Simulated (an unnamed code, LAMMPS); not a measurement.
# Molecular dynamics of amorphous Ga2O3 (100 atoms), part 2 of 2

How do the atoms of amorphous Ga2O3 (100 atoms) move, and what local order do they keep?

unnamed code; Kohn-Sham DFT, PBE, PAW (set soft_2), plane waves.

The cell: 40 Ga and 60 O. The quench rate of 200 K/ps is orders of magnitude faster than experiment. The starting topology of bonds comes from the classical model. The Brillouin zone is sampled at Γ only, in a cell whose shortest periodic width is 10 Å.

So far. Step 4 (Dynamics at 300 K): Over the second half of 186 fs the temperature averages 304 K, rising from about 287 to 318 K (means over the first and last quarter of that half). The conserved energy stays within 0.035 meV/atom, peak to peak. From first frame to last Ga has the largest mean square displacement, 0.083 Å² at the end; the farthest move is 0.74 Å. The count of bonds goes from 228 in the first frame to 214 in the last, by one set of cutoffs: 16 pairs passed out of them and 2 came within.

## (6) Single point at the last frame

The last frame is solved again with fuller output, to read the electronic structure of a thermally displaced geometry.

The input, input.yaml:

```yaml
crystal:
  lattice:
    - [10.05578, 0.0, 0.0]
    - [0.0, 10.05578, 0.0]
    - [0.0, 0.0, 10.05578]
  atoms:
    - { symbol: Ga, position: [0.55366, 0.07863, 0.0307] }
    - { symbol: Ga, position: [0.78771, 0.87396, 0.64438] }
    - { symbol: Ga, position: [0.93118, 0.33928, 0.68056] }
    - { symbol: Ga, position: [0.51797, 0.48641, 0.03306] }
    - { symbol: Ga, position: [0.74911, 0.55229, 0.75963] }
    - { symbol: Ga, position: [0.99213, 0.11137, 0.90904] }
    - { symbol: Ga, position: [0.44482, 0.32331, 0.81075] }
    - { symbol: Ga, position: [0.28815, 0.72634, 0.40945] }
    - { symbol: Ga, position: [0.9898, 0.47598, 0.01005] }
    - { symbol: Ga, position: [0.16282, 0.82932, 0.13683] }
    - { symbol: Ga, position: [0.50953, 0.95252, 0.60031] }
    - { symbol: Ga, position: [0.69884, 0.11559, 0.77278] }
    - { symbol: Ga, position: [0.75791, 0.32034, 0.96329] }
    - { symbol: Ga, position: [0.80911, 0.33242, 0.27106] }
    - { symbol: Ga, position: [0.81426, 0.10706, 0.42887] }
    - { symbol: Ga, position: [0.02804, 0.07428, 0.64762] }
    - { symbol: Ga, position: [0.0299, 0.53983, 0.30854] }
    - { symbol: Ga, position: [0.58459, 0.69281, 0.4016] }
    - { symbol: Ga, position: [0.34413, 0.15899, 0.58695] }
    - { symbol: Ga, position: [0.27959, 0.03861, 0.89958] }
    - { symbol: Ga, position: [0.95651, 0.78868, 0.89947] }
    - { symbol: Ga, position: [0.243, 0.61531, 0.91367] }
    - { symbol: Ga, position: [0.11307, 0.24119, 0.15003] }
    - { symbol: Ga, position: [0.76625, 0.64938, 0.16224] }
    - { symbol: Ga, position: [0.98951, 0.82549, 0.39808] }
    - { symbol: Ga, position: [0.30162, 0.45197, 0.51269] }
    - { symbol: Ga, position: [0.86334, 0.92651, 0.14876] }
    - { symbol: Ga, position: [0.21926, 0.84444, 0.68967] }
    - { symbol: Ga, position: [0.44699, 0.63814, 0.6685] }
    - { symbol: Ga, position: [0.07945, 0.58987, 0.64044] }
    - { symbol: Ga, position: [0.44862, 0.79828, 0.12661] }
    - { symbol: Ga, position: [0.81812, 0.57417, 0.48723] }
    - { symbol: Ga, position: [0.07299, 0.28521, 0.43473] }
    - { symbol: Ga, position: [0.29687, 0.51571, 0.21137] }
    - { symbol: Ga, position: [0.42889, 0.25238, 0.27598] }
    - { symbol: Ga, position: [0.18314, 0.33, 0.85599] }
    - { symbol: Ga, position: [0.64978, 0.77681, 0.90913] }
    - { symbol: Ga, position: [0.59125, 0.00389, 0.34069] }
    - { symbol: Ga, position: [0.2433, 0.00851, 0.36071] }
    - { symbol: Ga, position: [0.61476, 0.32595, 0.56313] }
    - { symbol: O, position: [0.14315, 0.41732, 0.1149] }
    - { symbol: O, position: [0.0656, 0.94514, 0.26283] }
    - { symbol: O, position: [0.16914, 0.18052, 0.97977] }
    - { symbol: O, position: [0.97667, 0.9618, 0.00841] }
    - { symbol: O, position: [0.97976, 0.23518, 0.27153] }
    - { symbol: O, position: [0.70619, 0.57586, 0.32871] }
    - { symbol: O, position: [0.94311, 0.28237, 0.00051] }
    - { symbol: O, position: [0.35538, 0.99109, 0.69345] }
    - { symbol: O, position: [0.15573, 0.13182, 0.50863] }
    - { symbol: O, position: [0.19492, 0.41465, 0.35948] }
    - { symbol: O, position: [0.5293, 0.11841, 0.20799] }
    - { symbol: O, position: [0.55195, 0.19218, 0.67381] }
    - { symbol: O, position: [0.69775, 0.26221, 0.41304] }
    - { symbol: O, position: [0.58233, 0.63851, 0.80702] }
    - { symbol: O, position: [0.35762, 0.63522, 0.06946] }
    - { symbol: O, position: [0.91031, 0.42493, 0.40709] }
    - { symbol: O, position: [0.91921, 0.21066, 0.54358] }
    - { symbol: O, position: [0.03535, 0.22711, 0.77118] }
    - { symbol: O, position: [0.81702, 0.75013, 0.78504] }
    - { symbol: O, position: [0.33661, 0.72029, 0.79493] }
    - { symbol: O, position: [0.47204, 0.77694, 0.54322] }
    - { symbol: O, position: [0.3342, 0.44647, 0.90923] }
    - { symbol: O, position: [0.41289, 0.58982, 0.35734] }
    - { symbol: O, position: [0.2831, 0.909, 0.01829] }
    - { symbol: O, position: [0.6666, 0.01264, 0.51027] }
    - { symbol: O, position: [0.00311, 0.65579, 0.46779] }
    - { symbol: O, position: [0.25537, 0.16683, 0.25701] }
    - { symbol: O, position: [0.80291, 0.7915, 0.02718] }
    - { symbol: O, position: [0.29397, 0.2565, 0.73064] }
    - { symbol: O, position: [0.16293, 0.6601, 0.27318] }
    - { symbol: O, position: [0.71524, 0.13333, 0.96439] }
    - { symbol: O, position: [0.77659, 0.03931, 0.26293] }
    - { symbol: O, position: [0.12895, 0.99319, 0.78814] }
    - { symbol: O, position: [0.90176, 0.52217, 0.65983] }
    - { symbol: O, position: [0.42737, 0.15235, 0.92138] }
    - { symbol: O, position: [0.06499, 0.75283, 0.74128] }
    - { symbol: O, position: [0.09821, 0.70268, 0.00901] }
    - { symbol: O, position: [0.18455, 0.87058, 0.49765] }
    [... 16 atom lines left out ...]
    - { symbol: O, position: [0.91109, 0.52686, 0.16542] }
    - { symbol: O, position: [0.65571, 0.50261, 0.58524] }
    - { symbol: O, position: [0.75989, 0.29406, 0.739] }
    - { symbol: O, position: [0.42687, 0.46363, 0.65435] }
    - { symbol: O, position: [0.54532, 0.89664, 0.00621] }
    - { symbol: O, position: [0.42767, 0.38985, 0.16809] }
kpoints:
  mp_grid: { grid: [1, 1, 1] }
hamiltonian:
  xc: pbe
scf:
  occupations: { method: fixed }
output:
  forces: true
  stress: true
  populations: intrinsic
  dos:
    method: { smearing: { sigma: 0.1 } }
    de: 0.1
    projected: { site_lists: { Ga: [Ga], O: [O] } }
  eigenvalues: true
  write_density: true
  write_potential: true
  volumetric_format: npy
```

Command:

```
> dft run input.yaml --threads 4 --pin off --max-ram 8192MiB --backend cpu --events-out ev --progress --plain --runs-dir out
```

Elapsed: 61 s, on 4 threads of Arm Neoverse N1, shared host; peak memory 1.7 GiB.

The run gave:

* free energy: -185378.8626 eV
* free energy per atom: -1853.7886 eV/atom
* SCF cycles: 10
* pressure: 11.12 GPa
* r.m.s. force component: 0.5938 eV/Å
* longest force: 2.107 eV/Å
* Fermi energy: 9.125 eV
* gap (highest filled to lowest empty level): 1.673 eV

Neighbours are counted within 2.50 Å (O-Ga), the cutoffs taken from the dynamics.

Length of the force by element and coordination:

| element | coordination | atoms | mean length of the force (eV/Å) | spread | least | most |
| --- | --- | --- | --- | --- | --- | --- |
| Ga | all | 40 | 0.965 | 0.458 | 0.331 | 2.11 |
| Ga | 4 | 2 | 1.21 | 0.570 | 0.635 | 1.78 |
| Ga | 5 | 22 | 1.08 | 0.494 | 0.428 | 2.11 |
| Ga | 6 | 16 | 0.779 | 0.299 | 0.331 | 1.68 |
| O | all | 60 | 0.904 | 0.431 | 0.251 | 1.84 |
| O | 3 | 26 | 1.00 | 0.496 | 0.262 | 1.84 |
| O | 4 | 34 | 0.829 | 0.355 | 0.251 | 1.71 |

Intrinsic-atomic-orbital charges by element and coordination:

| element | coordination | atoms | mean charge (e) | spread | least | most |
| --- | --- | --- | --- | --- | --- | --- |
| Ga | all | 40 | 1.02 | 0.0221 | 0.981 | 1.08 |
| Ga | 4 | 2 | 1.06 | 0.013 | 1.05 | 1.08 |
| Ga | 5 | 22 | 1.03 | 0.0175 | 0.981 | 1.05 |
| Ga | 6 | 16 | 1.01 | 0.0221 | 0.981 | 1.07 |
| O | all | 60 | -0.682 | 0.0194 | -0.720 | -0.646 |
| O | 3 | 26 | -0.691 | 0.0168 | -0.720 | -0.661 |
| O | 4 | 34 | -0.675 | 0.0185 | -0.719 | -0.646 |

States in the cell by windows of 1 eV, zero at the Fermi level; the larger projections on atomic orbitals stand beside the total:

| from (eV) | to (eV) | total | O p | Ga s | Ga p |
| --- | --- | --- | --- | --- | --- |
| -10 | -8 | 0.0 | 0.0 | 0.0 | 0.0 |
| -8 | -7 | 15.0 | 9.0 | 4.5 | 0.8 |
| -7 | -6 | 29.7 | 18.3 | 7.4 | 2.1 |
| -6 | -5 | 33.8 | 22.2 | 5.1 | 3.9 |
| -5 | -4 | 48.2 | 35.0 | 2.8 | 7.5 |
| -4 | -3 | 47.4 | 37.7 | 1.0 | 6.4 |
| -3 | -2 | 58.6 | 50.0 | 0.7 | 5.3 |
| -2 | -1 | 71.5 | 65.7 | 0.4 | 2.6 |
| -1 | 0 | 53.2 | 50.6 | 0.2 | 0.8 |
| 0 | 1 | 2.6 | 2.5 | 0.0 | 0.0 |
| 1 | 2 | 2.0 | 0.1 | 1.2 | 0.0 |
| 2 | 4 | 0.0 | 0.0 | 0.0 | 0.0 |
| 4 | 5 | 12.9 | 3.6 | 4.4 | 2.2 |

With fixed occupations the program's Fermi level is the highest filled level; weight inside the gap is the broadening of levels at its edges.

Between -20 and -10 eV lie 520 more states.

The levels nearest the highest filled one (over half full), pooled over k-points and spins:

| level less the highest filled one (eV) | occupation |
| --- | --- |
| -0.424 | 2 |
| -0.353 | 2 |
| -0.32 | 2 |
| -0.244 | 2 |
| -0.0286 | 2 |
| 0 | 2 |
| 1.67 | 0 |
| 4.13 | 0 |
| 4.25 | 0 |
| 4.39 | 0 |
| 4.46 | 0 |
| 4.52 | 0 |

Electrostatic potential energy in the bc plane at fractional x = 0.429, with atoms of Ga and O within 0.2 Å of it. With pseudopotentials it is smooth inside the atoms' cores, unlike the true potential.

Ten even steps from '0' (-29 eV) to '9' (15 eV), each cell a mean:
```
9984149999998888999999999999
9960006988888899999999999999
9982027754578999999999999999
9998787433358999999999999999
9999997434358999999999999999
9999998533468999866789999999
8999998766786577543478999998
7898888888950026444358999887
7887678899950016433368998765
6876557899985468644676688655
7887668889999999888861168766
6578888634899899999973379888
1027998200499999999988899997
0017998300699998678989999997
5369988756899994006889999999
9999864457899982005999999999
9999743335899997458999999999
9999743434789999999999999999
9999854345326899999987678999
9999987674001889999864345899
9999999996103888999853434799
9999999999767778888853334799
9889999999987667888875457899
9888999999987667899998889999
```
Columns run along b (10.1 Å; values clipped at the 3rd and 97th percentile), rows up along c (10.1 Å). Atoms in or near the plane, at fractional coordinates: Ga at (0.32, 0.81), Ga at (0.64, 0.67), Ga at (0.80, 0.13), Ga at (0.25, 0.28), O at (0.59, 0.36), O at (0.15, 0.92), O at (0.31, 0.46), O at (0.04, 0.44), O at (0.46, 0.65), O at (0.39, 0.17).

Valence density in the bc plane at fractional x = 0.429, with atoms of Ga and O within 0.2 Å of it. It is the smooth field of the valence electrons, not physical close to the nuclei.

Ten steps, logarithmic in the rise over the least value, from '_' (0 e/Å³) to '@' (30 e/Å³), each cell a mean:
```
__..::==++==::________........__________________________
__..--++****--..____..........__________________________
__..::++**++--..::--::......____________________________
____..::--::..--**%%++::..______________..______________
____________..--%%@@**::..__________........____________
..__________..::++**==......______..........__________..
::..__________........::----::::::++++--..__________..::
--::..____..________..--****++--==%%@@**::________..::--
::............______..--****++----####==::......__..::::
........::....________::--==--....::::::::----::....::::
..............................______....--++++--........
------........--====::..______________..::====--..__..::
++**++::..__::++****==..________..______..::::..____..--
++**++--..__::==**++--..____..::----....____________..--
--==--..____..::----..______::==**++--..______________::
......____..----::..________::++****--..________________
________..--##@@**::..______..--====::..________________
______....--%%@@##--::::..____......__________....______
____......::==++----==++--..______________........______
______..........::==****++::..__________..--++==::______
________________..--++**==::..__........::**@@##--..____
__________________..----::........::::::::++%%**::..____
______________________..........::::::::..::--::....____
____....::..____________................________________
```
Columns run along b (10.1 Å), rows up along c (10.1 Å). Atoms in or near the plane, at fractional coordinates: Ga at (0.32, 0.81), Ga at (0.64, 0.67), Ga at (0.80, 0.13), Ga at (0.25, 0.28), O at (0.59, 0.36), O at (0.15, 0.92), O at (0.31, 0.46), O at (0.04, 0.44), O at (0.46, 0.65), O at (0.39, 0.17).

Mean intrinsic-atomic-orbital charges: Ga +1.02, O -0.68 e. The largest share in the top eV of filled states is O p (96 % of the projected weight), and in the lowest eV of empty states Ga s (60 % of the projected weight).

A closer look about Ga1, which has 4 bonded neighbours where the commonest count for Ga is 5: 13 atoms, nearest first, numbered in the order of the input, with positions taken from that point.

| atom | x | y | z | distance (Å) | bonds | intrinsic-atomic-orbital charge (e) | Fx | Fy | Fz (eV/Å) |
| --- | --- | --- | --- | --- | --- | --- | --- | --- | --- |
| Ga1 | 0.00 | 0.00 | 0.00 | 0.00 | 4 | 1.05 | -0.30 | 0.54 | -0.15 |
| O75 | -1.27 | 0.74 | -1.10 | 1.84 | 3 | -0.70 | 0.34 | -0.18 | 0.36 |
| O71 | 1.62 | 0.55 | -0.67 | 1.84 | 3 | -0.69 | -0.06 | -0.56 | -0.82 |
| O51 | -0.24 | 0.40 | 1.78 | 1.84 | 3 | -0.68 | 0.13 | -0.30 | -0.15 |
| O99 | -0.08 | -1.83 | -0.25 | 1.85 | 3 | -0.68 | 0.27 | 0.05 | -0.21 |
| Ga12 | 1.46 | 0.37 | -2.59 | 3.00 | 5 | 1.01 | 0.44 | 0.04 | 0.20 |
| Ga20 | -2.76 | -0.40 | -1.32 | 3.08 | 5 | 1.04 | 0.76 | 1.14 | -0.74 |
| Ga31 | -1.06 | -2.82 | 0.96 | 3.16 | 6 | 1.04 | 0.01 | -0.38 | 0.46 |
| O64 | -2.72 | -1.71 | -0.12 | 3.21 | 3 | -0.72 | 0.08 | -1.02 | 1.07 |
| Ga38 | 0.38 | -0.75 | 3.12 | 3.23 | 5 | 1.04 | -0.29 | 0.14 | -1.16 |
| Ga13 | 2.05 | 2.43 | -0.68 | 3.25 | 6 | 0.99 | 0.08 | 0.52 | -0.18 |
| O72 | 2.24 | -0.40 | 2.34 | 3.26 | 3 | -0.68 | -0.31 | 0.50 | -0.19 |
| Ga35 | -1.25 | 1.75 | 2.47 | 3.27 | 4 | 1.08 | -1.08 | -0.94 | 1.05 |

The column of bonds counts only the pairs O-Ga within 2.50 Å; other neighbours, such as metal atoms beside each other in a compound, aren't counted, and periodic images can show an atom twice.

## (7) Outcome

| Property | Result |
| --- | --- |
| mean temperature, second half | 304.4 K |
| temperature swing, second half | 19.26 K |
| slope of the conserved energy against time, by least squares | 0.0139 meV/atom/ps |
| free energy per atom | -1853.7886 eV/atom |
| pressure | 11.12 GPa |
| r.m.s. force component | 0.5938 eV/Å |
| gap (highest filled to lowest empty level) | 1.673 eV |
| wall time of the 3 DFT runs | 56 min |

Over the second half of 186 fs the temperature averages 304 K, rising from about 287 to 318 K (means over the first and last quarter of that half). The conserved energy stays within 0.035 meV/atom, peak to peak. The count of bonds goes from 228 in the first frame to 214 in the last, by one set of cutoffs: 16 pairs passed out of them and 2 came within. The run spans 0.19 ps, too short for its means to be equilibrium values. Counting bonds as in the table, 55 % of Ga atoms have 5 and 57 % of O atoms have 4 bonded neighbours. 0 % of the oxygens bridge two formers (Ga) and 0 % are non-bridging; 43 % join three; 57 % join four. Between filled and empty levels lie 1.67 eV (at Γ alone); a semilocal functional tends to put such gaps too low. In a disordered cell it changes from sample to sample, and tail or defect levels can set it.

Caveats: The starting topology of bonds comes from the classical model; in DFT 16 of its 228 bonded pairs passed out of the cutoffs and 2 came within them. The pressure of 11 GPa is that of one thermal frame at a volume set beforehand, without the kinetic term.

Calculation beside experiment:

| quantity | measured | this cell | difference | method of the measurement |
| --- | --- | --- | --- | --- |
| optical gap | 4.98 eV | 1.67 eV | -3.31 eV | UV-vis transmittance, Tauc plot |

The network comes from the model that made the cell; in DFT 16 of its 228 bonded pairs passed out of the cutoffs and 2 came within them. An optical gap and a spacing of Kohn–Sham levels are different quantities.

[Logs are printed without paths, hosts, clocks, repeated set-up lines and the standing remarks that a program may print on its own settings, such as how far it seeks lower states.]

[Hosts, paths, dates, database ids (printed as entryN), source tags and the programs' standing remarks are cut or masked in the printed files.]
